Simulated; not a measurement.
**How the conductance of NbC/ScN/NbC changes with thickness**

Wanted: T(E), the conductance and its decay constant for NbC/ScN/NbC. Both electrodes are NbC rock salt(111); the barrier is ScN rock salt(111) (N and N faces). In the first transport cell, after relaxation, the nearest pair of electrode and barrier is C–N at 2.31 Å, at a slant, at the lower face and C–N at 2.31 Å, at a slant, at the upper one. PBE all but closes the gap of ScN, so the layer may be no tunnel barrier here. All share a net of side 3.182 Å, which strains the lower electrode by +0.0 % and the barrier by -0.4 %, against typed lattice constants near PBE's. The first steps treat the bulk electrodes alone.

Main program and level: unnamed code; PBE DFT, plane waves, PAW files, in the first sound run; inputs show where later runs differ.

## Step 1: Set-up

Symmetry: Fm-3m, No. 225, cubic system. Conventional cell: a = 4.500 Å, b = 4.500 Å, c = 4.500 Å, α = 90.00°, β = 90.00°, γ = 90.00°. Nearest to Nb lie 6 C at 2.25 Å. Nearest to C lie 6 Nb at 2.25 Å. Farther neighbours are not listed.

## Step 2: Layer spacing of the electrode

The electrode is held to the junction's net and relaxed along the normal; its spacing is used for the ideal lead layers.

File input.yaml:

```yaml
crystal:
  lattice:
    - [3.182, 0.0, 0.0]
    - [-1.591, 2.7556928348, 0.0]
    - [0.0, 0.0, 7.7941952248]
  atoms:
    - { symbol: Nb, position: [0.0, 0.0, 0.0] }
    - { symbol: C, position: [0.3333333333, 0.6666666667, 0.1666666667] }
    - { symbol: Nb, position: [0.6666666667, 0.3333333333, 0.3333333333] }
    - { symbol: C, position: [0.0, 0.0, 0.5] }
    - { symbol: Nb, position: [0.3333333333, 0.6666666667, 0.6666666667] }
    - { symbol: C, position: [0.6666666667, 0.3333333333, 0.8333333333] }
kpoints:
  mp_grid: { grid: [12, 12, 4] }
scf:
  occupations: { method: fermi_dirac, width: 0.1 }
  max_iter: 150
hamiltonian:
  xc: pbe
relax:
  f_tol: 0.01
  max_steps: 40
  cell: { fix: [a, b, angles] }
```

Command:

```
dft run input.yaml --threads 4 --pin off --max-ram 12288MiB --backend cpu --events-out ev --progress --plain --runs-dir out
```

Numbers of over 12 decimals in the logs are rounded to 6 here.

Log:

```text
Engine: dft, aarch64-unknown-linux-gnu
Pseudopotentials: kind: paw
Pseudopotential: Nb, paw, valence charge 13, recommended cutoff 420 eV (normal), Nb.paw
Pseudopotential: C, paw, valence charge 4, recommended cutoff 420 eV (normal), C.paw
Functional definition: PBE
  parameter kappa = 0.804
  parameter beta = 0.066725
  exchange = pbe_x(kappa = kappa, mu = beta*pi^2/3)
  correlation = pbe_c(beta = beta)
Crystal: 6 atoms, lattice volume = 68.344 Å³
Basis set: ecut = 420 eV, 1359 PW (Γ), exchange–correlation on 48×48×108 points (8 copies of the dense FFT grid, shifted against one another)
Bands: 32, of which v1, the nominal top of the filled ones, is band 26 counted from 1 (25 counted from 0)
Symmetry: 36 space group operations
k-points: 69 of 576
Non-local potential: Nb, projectors of the file, l = 0: 3, l = 1: 2, l = 2: 2, l = 3: 1
Non-local potential: C, projectors of the file, l = 0: 2, l = 1: 2, l = 2: 1
PAW form: soft (Blöchl's): semilocal exchange-correlation on the pseudo side does not see the compensation charge
PAW one-centre angular grid: Nb, 590 points (default); XC on 64 Gauss nodes
PAW one-centre angular grid: C, 110 points (default); XC on 64 Gauss nodes
Initial density: superposition of atomic densities (neutral atoms: chi_scale 0, normalization atom), corrected by the library's trained network
Initial wavefunctions: pseudopotential atomic-orbital guess
Functional: x = pbe(κ = 0.804, μ = 0.219515), c = pbe(β = 0.066725)
SCF iter   1: F=—  HF=-14412.981842 eV  |F-HF|=—  |Δ(HF+E_count)|=         —  Δρ=4.45e-3  dr2=1.72e-2  ethr=1.77e-3  ⟨swp⟩=5.0  Hψ=8907  notcnv=0
preconditioner: auto → Kerker (q_TF=auto, 2.598 Å⁻¹)  [metal: Δε(μ)=0.003 eV  Ē_g=7.433 eV  σ=0.100 eV  W_gap=0.01  n_scr=24 (ndim 8)  ℏωp=23.3 eV  f_vac=0.000  D(μ)=2.22/eV (n_scr^D=24)]
SCF iter   2: F=—  HF=-14412.977252 eV  |F-HF|=—  |Δ(HF+E_count)|=   4.59e-3  Δρ=1.10e-3  dr2=5.20e-4  ethr=3.38e-5  ⟨swp⟩=2.1  Hψ=3340  notcnv=0
SCF iter   3: F=—  HF=-14412.977301 eV  |F-HF|=—  |Δ(HF+E_count)|=   4.92e-5  Δρ=5.28e-4  dr2=8.24e-5  ethr=1.02e-6  ⟨swp⟩=2.0  Hψ=2805  notcnv=0
SCF iter   4: F=—  HF=-14412.977390 eV  |F-HF|=—  |Δ(HF+E_count)|=   8.92e-5  Δρ=7.30e-5  dr2=2.35e-6  ethr=1.61e-7  ⟨swp⟩=2.9  Hψ=3810  notcnv=0
iter 5 did not close the SCF: its close was put off for the readings that it lacked (scf_convergence_deferred on its scf_iter line)
SCF iter   5: F=-14412.977391 eV  HF=-14412.977391 eV  |F-HF|=2.37e-9  |Δ(HF+E_count)|=   1.25e-6  Δρ=1.39e-5  dr2=6.54e-8  ethr=4.62e-9  ⟨swp⟩=2.2  Hψ=3046  notcnv=0
SCF iter   6: F=-14412.977391 eV  HF=-14412.977391 eV  |F-HF|=2.28e-9  |Δ(HF+E_count)|=   9.16e-9  Δρ=2.52e-6  dr2=4.92e-9  ethr=1.28e-10  ⟨swp⟩=1.4  Hψ=7033  notcnv=0
SCF 1 converged in 6 iterations: F = -14412.977391 eV  dr2 = 4.92e-9
  greatest PAW one-centre occupation: 0.998 electrons in one spin orbital (limit 2), on the Nb atom at site 4 (counted from 0), in its partial waves of l = 0
relax step   1: F+E_penalty+E_count = -14412.97739130 eV  Δ(F+E_penalty+E_count) = +0.000e0 eV  max|allowed force component| = 2.900e-26 eV/Å  Δτ_max = 0.0000 Å  P = -2.851 GPa  Ω = 68.344 Å³  fix = [a, b, alpha, beta, gamma]  reactions: a -2.788, b -2.788 GPa  (6 SCF iters, dr2 threshold 1.00e-7 eV, accepted)
Crystal: 6 atoms, lattice volume = 67.543 Å³
Basis set: ecut = 420 eV, 1345 PW (Γ), exchange–correlation on 48×48×108 points (8 copies of the dense FFT grid, shifted against one another)
Initial density: handed on by an earlier stage of this run
Initial wavefunctions: those handed on with the density
iter 1 solved again at ethr=1.36e-5 eV; its pass at ethr=3.10e-3 eV (dr2=6.96e-3 eV) is discarded
SCF iter   1: F=—  HF=-14412.979623 eV  |F-HF|=—  |Δ(HF+E_count)|=         —  Δρ=2.96e-3  dr2=7.33e-3  ethr=1.36e-5  ⟨swp⟩=1.4  Hψ=11108  notcnv=0
preconditioner: auto → Kerker (q_TF=auto, 2.603 Å⁻¹)  [metal: Δε(μ)=0.043 eV  Ē_g=7.489 eV  σ=0.100 eV  W_gap=0.11  n_scr=24 (ndim 8)  ℏωp=23.5 eV  f_vac=0.000  D(μ)=2.16/eV (n_scr^D=10)]
SCF iter   2: F=—  HF=-14412.978055 eV  |F-HF|=—  |Δ(HF+E_count)|=   1.57e-3  Δρ=7.34e-4  dr2=2.55e-4  ethr=1.36e-5  ⟨swp⟩=2.0  Hψ=3097  notcnv=0
SCF iter   3: F=—  HF=-14412.978045 eV  |F-HF|=—  |Δ(HF+E_count)|=   9.74e-6  Δρ=3.48e-4  dr2=4.74e-5  ethr=4.99e-7  ⟨swp⟩=2.2  Hψ=2872  notcnv=0
SCF iter   4: F=—  HF=-14412.978042 eV  |F-HF|=—  |Δ(HF+E_count)|=   3.64e-6  Δρ=4.33e-5  dr2=8.48e-7  ethr=9.29e-8  ⟨swp⟩=2.7  Hψ=4012  notcnv=0
SCF iter   5: F=-14412.978042 eV  HF=-14412.978042 eV  |F-HF|=4.00e-9  |Δ(HF+E_count)|=   1.72e-7  Δρ=5.06e-6  dr2=1.18e-8  ethr=1.18e-9  ⟨swp⟩=4.0  Hψ=6548  notcnv=0
SCF 2 converged in 5 iterations: F = -14412.978042 eV  dr2 = 1.18e-8
relax step   2: F+E_penalty+E_count = -14412.97804177 eV  Δ(F+E_penalty+E_count) = -6.505e-4 eV  max|allowed force component| = 3.510e-26 eV/Å  Δτ_max = 0.0000 Å  P = +0.649 GPa  Ω = 67.543 Å³  energy of the carried Pulay correction = +1.154e-3 eV  fix = [a, b, alpha, beta, gamma]  (5 SCF iters, dr2 threshold 6.00e-7 eV, rejected (line search))
Crystal: 6 atoms, lattice volume = 67.960 Å³
iter 1 solved again at ethr=4.54e-6 eV; its pass at ethr=3.10e-3 eV (dr2=2.32e-3 eV) is discarded
SCF iter   1: F=—  HF=-14412.981989 eV  |F-HF|=—  |Δ(HF+E_count)|=         —  Δρ=1.54e-3  dr2=2.02e-3  ethr=4.54e-6  ⟨swp⟩=2.1  Hψ=10992  notcnv=0
preconditioner: auto → Kerker (q_TF=auto, 2.601 Å⁻¹)  [metal: Δε(μ)=0.029 eV  Ē_g=7.438 eV  σ=0.100 eV  W_gap=0.07  n_scr=24 (ndim 8)  ℏωp=23.4 eV  f_vac=0.000  D(μ)=2.21/eV (n_scr^D=22)]
SCF iter   2: F=—  HF=-14412.981555 eV  |F-HF|=—  |Δ(HF+E_count)|=   4.33e-4  Δρ=3.85e-4  dr2=7.05e-5  ethr=3.96e-6  ⟨swp⟩=2.0  Hψ=3101  notcnv=0
SCF iter   3: F=—  HF=-14412.981574 eV  |F-HF|=—  |Δ(HF+E_count)|=   1.83e-5  Δρ=1.81e-4  dr2=1.30e-5  ethr=1.38e-7  ⟨swp⟩=2.2  Hψ=2898  notcnv=0
SCF iter   4: F=—  HF=-14412.981575 eV  |F-HF|=—  |Δ(HF+E_count)|=   1.06e-6  Δρ=2.31e-5  dr2=2.35e-7  ethr=2.54e-8  ⟨swp⟩=3.0  Hψ=4166  notcnv=0
SCF iter   5: F=—  HF=-14412.981574 eV  |F-HF|=—  |Δ(HF+E_count)|=   2.61e-7  Δρ=3.00e-6  dr2=3.52e-9  ethr=4.62e-10  ⟨swp⟩=2.4  Hψ=3564  notcnv=0
SCF iter   6: F=—  HF=-14412.981574 eV  |F-HF|=—  |Δ(HF+E_count)|=  9.73e-10  Δρ=7.51e-7  dr2=3.68e-10  ethr=6.91e-12  ⟨swp⟩=2.0  Hψ=3989  notcnv=0
SCF iter   7: F=-14412.981574 eV  HF=-14412.981574 eV  |F-HF|=3.64e-12  |Δ(HF+E_count)|=  9.09e-12  Δρ=1.39e-7  dr2=8.84e-12  ethr=1.00e-12  ⟨swp⟩=4.1  Hψ=7032  notcnv=0
SCF 3 converged in 7 iterations: F = -14412.981574 eV  dr2 = 8.84e-12
relax step   3: F+E_penalty+E_count = -14412.98157442 eV  Δ(F+E_penalty+E_count) = -4.183e-3 eV  max|allowed force component| = 2.804e-26 eV/Å  Δτ_max = 0.0000 Å  P = -1.200 GPa  Ω = 67.960 Å³  energy of the carried Pulay correction = +5.518e-4 eV  fix = [a, b, alpha, beta, gamma]  reactions: a -1.781, b -1.781 GPa  (7 SCF iters, accepted)
[...]
relax step   4: F+E_penalty+E_count = -14412.98105711 eV  Δ(F+E_penalty+E_count) = +5.173e-4 eV  max|allowed force component| = 6.786e-26 eV/Å  Δτ_max = 0.0000 Å  P = -1.209 GPa  Ω = 67.960 Å³  fix = [a, b, alpha, beta, gamma]  reactions: a -1.785, b -1.785 GPa  stress off target by 5.61e-2 GPa on what of the cell is left free  SCF on the basis re-selected at this cell (its energy is not comparable with the rows above)  (4 SCF iters)
[...]
relax step   5: F+E_penalty+E_count = -14412.98106904 eV  Δ(F+E_penalty+E_count) = -1.193e-5 eV  max|allowed force component| = 4.246e-26 eV/Å  Δτ_max = 0.0000 Å  P = -1.177 GPa  Ω = 67.953 Å³  energy of the carried Pulay correction = +1.066e-5 eV  fix = [a, b, alpha, beta, gamma]  reactions: a -1.766, b -1.766 GPa  (3 SCF iters, dr2 threshold 7.87e-9 eV, accepted)
iter 1 solved again at ethr=3.35e-8 eV; its pass at ethr=3.10e-3 eV (dr2=1.71e-5 eV) is discarded
SCF iter   1: F=—  HF=-14412.981038 eV  |F-HF|=—  |Δ(HF+E_count)|=         —  Δρ=3.25e-6  dr2=4.16e-9  ethr=3.35e-8  ⟨swp⟩=3.0  Hψ=15094  notcnv=0
preconditioner: auto → Kerker (q_TF=auto, 2.601 Å⁻¹)  [metal: Δε(μ)=0.009 eV  Ē_g=7.440 eV  σ=0.100 eV  W_gap=0.02  n_scr=24 (ndim 8)  ℏωp=23.4 eV  f_vac=0.000  D(μ)=2.21/eV (n_scr^D=22)]
SCF iter   2: F=—  HF=-14412.981065 eV  |F-HF|=—  |Δ(HF+E_count)|=   2.66e-5  Δρ=1.89e-6  dr2=1.42e-9  ethr=8.16e-12  ⟨swp⟩=2.5  Hψ=4177  notcnv=0
SCF iter   3: F=-14412.981065 eV  HF=-14412.981065 eV  |F-HF|=7.28e-12  |Δ(HF+E_count)|=  1.16e-10  Δρ=3.33e-7  dr2=3.40e-11  ethr=1.00e-12  ⟨swp⟩=2.8  Hψ=8779  notcnv=0
SCF 6 converged in 3 iterations: F = -14412.981065 eV  dr2 = 3.40e-11
relax step   6: F+E_penalty+E_count = -14412.98106480 eV  Δ(F+E_penalty+E_count) = +4.239e-6 eV  max|allowed force component| = 5.627e-26 eV/Å  Δτ_max = 0.0000 Å  P = -1.177 GPa  Ω = 67.953 Å³  fix = [a, b, alpha, beta, gamma]  reactions: a -1.766, b -1.766 GPa  stress off target by 3.91e-4 GPa on what of the cell is left free  SCF on the basis re-selected at this cell (its energy is not comparable with the rows above)  (3 SCF iters)
basis re-selected at this cell: Δ(F+E_penalty+E_count) = +4.239e-6 eV, ΔP = +0.000 GPa vs the last step (what re-selecting the basis moved, of the pressure what is left beyond the Pulay correction that the steps carried, after the strain that the cell walked since its last selection, with what the two solves' SCF thresholds leave and, on support functions, any second-order correction that the steps lacked; it is no m [...]
SCF converged after 3 iterations
Free energy (F): -14412.981065 eV
Harris-Foulkes:  -14412.981065 eV  (|F-HF|=7.28e-12)
Internal energy: -14412.907607 eV  (E = F + TS)
E sigma→0 (E₀):  -14412.944336 eV
Entropy (-TS):   -0.073458 eV (-12.243 meV/atom)
Fermi energy:    18.505023 eV
--- Per-component energies (eV) ---
  E_band       = -113.379791
  E_kinetic    = 1450.597084
  E_local      = -2129.176156  (includes V_loc(G=0)·N_el)
  E_nonlocal   = 431.219411
  E_hartree    = 646.963312
  E_xc         = -674.642015
  E_vxc        = -822.814527  (∫ρ·V_xc dr)
  E_paw        = -9513.790951  (= ΣΔE_a)
  E_vpaw       = -337.132173  (= ΣTr[D̂ρ^β])
  E_aug_tail   = 0.000052  (compensation charges beyond the density's cutoff)
  E_ewald      = -4624.078343
  E_smearing   = -0.073458  (= −TS)
  E_closure    = 0.000000  (closes the sum)
  Σ components = -14412.981065   (vs F -14412.981065, Δ=0.00e0)
--- Forces (eV/Å), atoms counted from 1 ---
  atom   1  Nb     0.00000000     0.00000000     0.00000000
  atom   2  C     -0.00000000     0.00000000     0.00000000
  atom   3  Nb    -0.00000000    -0.00000000    -0.00000000
  atom   4  C     -0.00000000    -0.00000000     0.00000000
  atom   5  Nb     0.00000000    -0.00000000     0.00000000
  atom   6  C      0.00000000     0.00000000    -0.00000000
  max |Σ_I F_I| component: 7.60e-26 eV/Å
--- Stress (GPa, compression-positive) ---
       -1.765553      -0.000000       0.000000
        0.000000      -1.765553      -0.000000
        0.000000      -0.000000       0.000391
  P = ⅓ Tr σ = -1.1769 GPa (-11.769 kbar)
--- Relaxed structure (4 steps of the walk, 3 accepted, 2 SCFs on fresh bases) ---
  F+E_penalty+E_count = -14412.98106480 eV   max|allowed force component| = 5.627e-26 eV/Å   (the final SCF, on the basis selected at the relaxed cell)
  cell:  # Å, volume = 67.9525 Å³
    - [3.182000, 0, 0]
    - [-1.591000, 2.755693, 0]
    - [0, 0, 7.749515]
  atoms:
    - { symbol: Nb, position: [0, 0, 0] }
    - { symbol: C, position: [0.333333, 0.666667, 0.166667] }
    - { symbol: Nb, position: [0.666667, 0.333333, 0.333333] }
    - { symbol: C, position: [0, 0, 0.5] }
    - { symbol: Nb, position: [0.333333, 0.666667, 0.666667] }
    - { symbol: C, position: [0.666667, 0.333333, 0.833333] }
```

Elapsed: 11 s, on 4 threads of Arm Neoverse V1, shared host; peak memory 0.46 GiB; 40 s of CPU time.

Relaxation path:

| step | energy less that of the first step (eV) | largest force component (eV/Å) | pressure (GPa) | volume (Å³) |
| --- | --- | --- | --- | --- |
| 1 | 0.0000 | 0.0000 | -2.85 | 68.34 |
| 2 | -0.0007 | 0.0000 | 0.65 | 67.54 |
| 3 | -0.0042 | 0.0000 | -1.20 | 67.96 |
| 4* | -0.0037 | 0.0000 | -1.21 | 67.96 |
| 5 | -0.0037 | 0.0000 | -1.18 | 67.95 |
| 6* | -0.0037 | 0.0000 | -1.18 | 67.95 |

Relaxation steps marked * repeat the geometry before them on a plane-wave basis chosen anew for their cell, so energy and pressure can jump there. Relaxation step 2 was tried and not accepted.

The run keeps the 36 symmetry operations that it works with, so distortions that break them were not tested.

| cell as run | before | after | change |
| --- | --- | --- | --- |
| a (Å) | 3.182 | 3.182 | -0.0 % |
| b (Å) | 3.182 | 3.182 | -0.0 % |
| c (Å) | 7.794 | 7.750 | -0.6 % |
| volume (Å³/atom) | 11.39 | 11.33 | -0.6 % |

Final coordinates:

```xyz
6
Lattice="3.1820 0.0000 0.0000 -1.5910 2.7557 0.0000 0.0000 0.0000 7.7495" Properties=species:S:1:pos:R:3 pbc="T T T"
Nb    0.0000    0.0000    0.0000
C     0.0000    1.8371    1.2916
Nb    1.5910    0.9186    2.5832
C     0.0000    0.0000    3.8748
Nb    0.0000    1.8371    5.1663
C     1.5910    0.9186    6.4579
```

This step gave:

```yaml
free_energy: -14412.9811 eV
fermi_energy: 18.51 eV
pressure: -1.177 GPa
```

The cell shrank by 0.6 % in volume.

[end of part 1 of 6]

[Logs are printed without paths, hosts, clocks, repeated set-up lines and the standing remarks that a program may print on its own settings, such as how far it seeks lower states.]

[Hosts, paths, dates, database ids (printed as entryN), source tags and the programs' standing remarks are cut or masked in the printed files.]
